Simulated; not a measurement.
# Band gap of Sb (honeycomb multilayer) from density functionals to GW

Aim: the gap of Sb (honeycomb multilayer) at several levels of theory on one structure, with the time that each takes.

Program: an electronic-structure code. Level of theory: density functionals, hybrids and G0W0, plane waves, PAW. Results are calculated unless marked as measured.

Most raw output is cut from this account.

In doubt: masses and optical values from hybrid runs of this build are listed as unsure (step 6), which bears on the screening that GW takes from such a start.

## (1) Starting point

The cell holds 6 atoms: 6 Sb. Cell: a = 4.079 Å, b = 4.079 Å, c = 49.100 Å, α = 90.0°, β = 90.0°, γ = 120.0°. Regions: layer 1 (Sb-hc), 2 atoms (2 Sb); layer 2 (Sb-hc), 2 atoms (2 Sb); layer 3 (Sb-hc), 2 atoms (2 Sb). Vacuum lies along c.

The structure was relaxed with PBE-D3(BJ). The runs that relaxed it are not among those shown. Spin-orbit coupling is left out unless a step names it. The Coulomb interaction is cut off across the vacuum.

## (2) PBE on the 6×6×1 mesh

Levels along a band path, at the cheap level, show where the edges lie and whether the meshes to come will hold them.

This step: DFT, PBE, plane waves, PAW; PAW set soft_1.

Contents of input.yaml:

```yaml
crystal:
  lattice:
    - [4.0788633379, 0.0, 0.0]
    - [-2.0394316689, 3.5323992692, 0.0]
    - [0.0, 0.0, 49.1]
  atoms:
    - { symbol: Sb, position: [0.3333333333, 0.6666666667, 0.4016049254] }
    - { symbol: Sb, position: [0.6666666667, 0.3333333333, 0.3681037913] }
    - { symbol: Sb, position: [0.6666666667, 0.3333333333, 0.5167586587] }
    - { symbol: Sb, position: [0.3333333333, 0.6666666667, 0.4832413413] }
    - { symbol: Sb, position: [0.3333333333, 0.6666666667, 0.6318962087] }
    - { symbol: Sb, position: [0.6666666667, 0.3333333333, 0.5983950746] }
  periodic: [true, true, false]
kpoints:
  mp_grid: { grid: [6, 6, 1] }
  band_path:
    path:
      - [0, 0, 0]
      - [0.5, 0, 0]
      - [0.3333333333333, 0.3333333333333, 0]
      - [0, 0, 0]
    npoints: 10
hamiltonian:
  xc: pbe
  pseudopotentials: { kind: paw, paw: { folder: soft_1 } }
scf:
  occupations: { method: fermi_dirac, width: 0.02 }
  n_extra_bands: 6
output:
  eigenvalues: true
  write_density: true
  write_potential: true
  elf: true
  volumetric_format: npy
```

Command:

```console
$ dft run input.yaml --threads 4 --pin off --max-ram 17510MiB --backend cpu --events-out ev --progress --plain --runs-dir out
```

Run time: 11 s. Hardware: 4 threads of Arm Neoverse V1, shared host; peak memory 1.3 GiB.

This step gave:

```
filled bands                    : 45
gap                             : 0.6611 eV
valence top at                  : k = (0.067, 0.067, 0.000)
conduction bottom at            : k = (0.000, 0.333, 0.000)
least direct gap                : 1.100 eV
cell height                     : 49.10 Å
thickness between outer atoms   : 12.95 Å
ionisation potential (top face) : 4.583 eV
electron affinity (top face)    : 3.922 eV
```

The gap is indirect, with the least direct gap 0.44 eV higher.

## (3) PBE+SOC on the 6×6×1 mesh

The many-body steps leave out spin-orbit coupling, so its effect is taken from a two-component run, with twice the bands.

This step: DFT, PBE with spin-orbit coupling, plane waves, PAW; PAW set soft_1.

input.yaml, the sections that differ from step 2:

```yaml
kpoints:
  mp_grid: { grid: [6, 6, 1] }
  band_path:
    path:
      - [0.0, 0.0, 0.0]
      - [0.5, 0.0, 0.0]
      - [0.3333333333, 0.3333333333, 0.0]
      - [0.0666666667, 0.0666666667, 0.0]
      - [0.0, 0.3333333333, 0.0]
      - [0.25, 0.0, 0.0]
    npoints: 1
hamiltonian:
  xc: pbe
  pseudopotentials: { kind: paw_fr, paw: { folder: soft_1 } }
scf:
  occupations: { method: fermi_dirac, width: 0.02 }
  n_extra_bands: 12
magnetization:
  noncollinear: true
  spin_orbit: true
# crystal, output: as in step 2
```

Elapsed: 72 s, on 4 threads; peak memory 3.7 GiB.

This step gave:

```yaml
gap: 0.5246 eV
valence_top_at: Γ
conduction_bottom_at: k = (0.000, 0.333, 0.000)
least_direct_gap: 1.062 eV
cell_height: 49.10 Å
thickness_between_outer_atoms: 12.95 Å
ionisation_potential_top_face: 4.441 eV
electron_affinity_top_face: 3.917 eV
```

The gap stands −0.14 eV against PBE.

## (4) HSE06 on the 3×3×1 mesh

HSE06 mixes in a quarter of exact exchange at short range. Exchange couples all pairs of k points, which makes a full band path dear, so levels are read on the mesh and at chosen points.

This step: DFT, HSE06, plane waves, PAW; PAW set soft_1.

Edit input.yaml of step 3 so:

```diff
@@ -14,3 +14,3 @@
 kpoints:
-  mp_grid: { grid: [6, 6, 1] }
+  mp_grid: { grid: [3, 3, 1] }
   band_path:
@@ -25,15 +25,8 @@
 hamiltonian:
-  xc: pbe
-  pseudopotentials: { kind: paw_fr, paw: { folder: soft_1 } }
+  xc: hse06
+  pseudopotentials: { kind: paw, paw: { folder: soft_1 } }
 scf:
-  occupations: { method: fermi_dirac, width: 0.02 }
-  n_extra_bands: 12
-magnetization:
-  noncollinear: true
-  spin_orbit: true
+  occupations: { method: fixed }
+  n_extra_bands: 6
 output:
   eigenvalues: true
-  write_density: true
-  write_potential: true
-  elf: true
-  volumetric_format: npy
```

It took 2.8 min on 4 threads; peak memory 6 GiB.

This step gave:

```yaml
gap: 1.082 eV
valence_top_at: k = (0.067, 0.067, 0.000)
conduction_bottom_at: k = (0.000, 0.333, 0.000)
least_direct_gap: 1.572 eV
ionisation_potential_top_face: 4.729 eV
electron_affinity_top_face: 3.646 eV
```

The gap stands +0.42 eV against PBE.

## (5) G0W0@PBE, 3×3×1 mesh, 841 empty bands, screening to 65 eV, PAW set soft_1 files

Now the one-shot GW correction: screening in the RPA, then the self-energy of the levels asked for. This step takes PAW set soft_1 files.

This step: G0W0 on PBE, plane waves, PAW; PAW set soft_1.

Edit input.yaml of step 4 so:

```diff
@@ -15,13 +15,4 @@
   mp_grid: { grid: [3, 3, 1] }
-  band_path:
-    path:
-      - [0.0, 0.0, 0.0]
-      - [0.5, 0.0, 0.0]
-      - [0.3333333333, 0.3333333333, 0.0]
-      - [0.0666666667, 0.0666666667, 0.0]
-      - [0.0, 0.3333333333, 0.0]
-      - [0.25, 0.0, 0.0]
-    npoints: 1
 hamiltonian:
-  xc: hse06
+  xc: pbe
   pseudopotentials: { kind: paw, paw: { folder: soft_1 } }
@@ -29,4 +20,8 @@
   occupations: { method: fixed }
-  n_extra_bands: 6
-output:
-  eigenvalues: true
+  convergence: { dr2_threshold: 1.0e-10 }
+gw:
+  n_empty_bands: 841
+  ecut_chi: 65.0
+  qp_bands: [v2, c2]
+  qp_kpoints: band_edges
+  screening: { model: contour_deformation }
```

Elapsed: 3.9 min, on 4 threads; peak memory 6.6 GiB; 15 min of CPU time.

Numbers from this step:

```
bands summed                                 : 886
plane waves in the screening matrix          : 875
G0W0 gap on the mesh                         : 0.6040 eV
k of the valence top                         : 0, 0, 0
k of the conduction bottom                   : 0, 0.3333, 0
starting gap on the mesh                     : 0.7536 eV
least direct G0W0 gap on the computed points : 1.349 eV
```

The gap on the mesh goes from 0.75 eV to 0.60 eV, a correction of −0.15 eV. Between the two edge states, bare exchange in place of the xc potential would open the gap by 3.52 eV, and correlation takes back 3.66 eV. The start differs from the 0.66 eV found before because this mesh misses an edge.

## (6) G0W0@HSE06, 3×3×1 mesh, 391 empty bands, screening to 39 eV, PAW set soft_1 files

The same correction from a different start measures what one shot leaves open. Bands and cutoff are not those of the step before, so part of the change comes from them.

This step: G0W0 on HSE06, plane waves, PAW; PAW set soft_1.

Edit input.yaml of step 5 so:

```diff
@@ -16,3 +16,3 @@
 hamiltonian:
-  xc: pbe
+  xc: hse06
   pseudopotentials: { kind: paw, paw: { folder: soft_1 } }
@@ -20,6 +20,5 @@
   occupations: { method: fixed }
-  convergence: { dr2_threshold: 1.0e-10 }
 gw:
-  n_empty_bands: 841
-  ecut_chi: 65.0
+  n_empty_bands: 391
+  ecut_chi: 39
   qp_bands: [v2, c2]
```

Elapsed: 9 min, on 4 threads; peak memory 6.1 GiB.

This step gave:

```
bands summed                                 : 436
plane waves in the screening matrix          : 375
G0W0 gap on the mesh                         : 0.8085 eV
k of the valence top                         : 0, 0, 0
k of the conduction bottom                   : 0, 0.3333, 0
starting gap on the mesh                     : 1.141 eV
least direct G0W0 gap on the computed points : 1.541 eV
```

Against the run with 3×3×1 mesh, 841 empty bands, screening to 65 eV, PAW set soft_1 files on PBE, the gap moves by +0.20 eV, while the start moved by +0.39 eV.

## (7) All levels together

Times are wall times on 4 threads of Arm Neoverse V1, shared host, good to a factor of about two. G0W0 rows are gaps on the mesh, lowered by the amount that the mesh misses the start's edges, a rough step that assumes the same correction there, and left as they are where G0W0 moved an edge. Each GW time includes its own self-consistent start, and the row with a band path holds that path's cost.

| level | mesh | empty bands, cutoff | gap (eV) | least direct gap (eV) | time |
| --- | --- | --- | --- | --- | --- |
| PBE | 6×6×1 | - | 0.66 | 1.10 | 11 s |
| PBE+SOC | 6×6×1 | - | 0.52 | 1.06 | 72 s |
| HSE06 | 3×3×1 | - | 1.08 | 1.57 | 2.8 min |
| G0W0@PBE | 3×3×1 | 841, 65 eV | 0.51 | - | 3.9 min |
| G0W0@HSE06 | 3×3×1 | 391, 39 eV | 0.75 | - | 9 min |

## (8) Outcome

| Property | Result |
| --- | --- |
| PBE | 0.66 eV |
| PBE+SOC | 0.52 eV |
| HSE06 | 1.08 eV |
| G0W0@PBE | 0.51 eV (886 bands) |
| G0W0@HSE06 | 0.75 eV (436 bands) |
| how G0W0 is read | gap on the mesh, lowered by the amount that the mesh misses the start's edges, a rough step that assumes the same correction there |
| known limits | not at the basis limit; coarse mesh for a sheet; no spin-orbit coupling |

In words: The lowest rung within 0.25 eV of G0W0@PBE is PBE (0.66 eV). Of the functionals, PBE lies nearest G0W0@PBE (+0.15 eV), at 0.047 times its time. The G0W0 values span 0.24 eV over their starting points, which themselves span 0.42 eV; the highest and lowest are at different counts of bands, so the spread is not like for like. Spin-orbit coupling changes the PBE gap by −0.14 eV; only rows marked SOC hold it. The G0W0 rows differ in bands and cutoff, so their differences hold a basis part of either sign. Bands and cutoff are finite, so the gap is not at the basis limit. The miss can reach some tenths of an eV and take either sign; the mesh is an error of its own. Mesh or cutoff lie under what a gap needs, so these runs test behaviour and cost; their gaps are not to be quoted. The mesh in the plane is coarse for a sheet; gap and any exciton binding can still move on denser ones.

[Paths, hosts, dates, memory and timing lines, banners, echoed tables and standing remarks are left out of the program output.]

[Logs are printed without paths, hosts, clocks, repeated set-up lines and the standing remarks that a program may print on its own settings, such as how far it seeks lower states.]

[Runs of the session that timed out or met a known fault of the program may be left out.]

[Cells called generated may have been cut or substituted from an entry of the Crystallography Open Database or the Materials Project.]

[Hosts, paths, dates, database ids (printed as entryN), source tags and the programs' standing remarks are cut or masked in the printed files.]
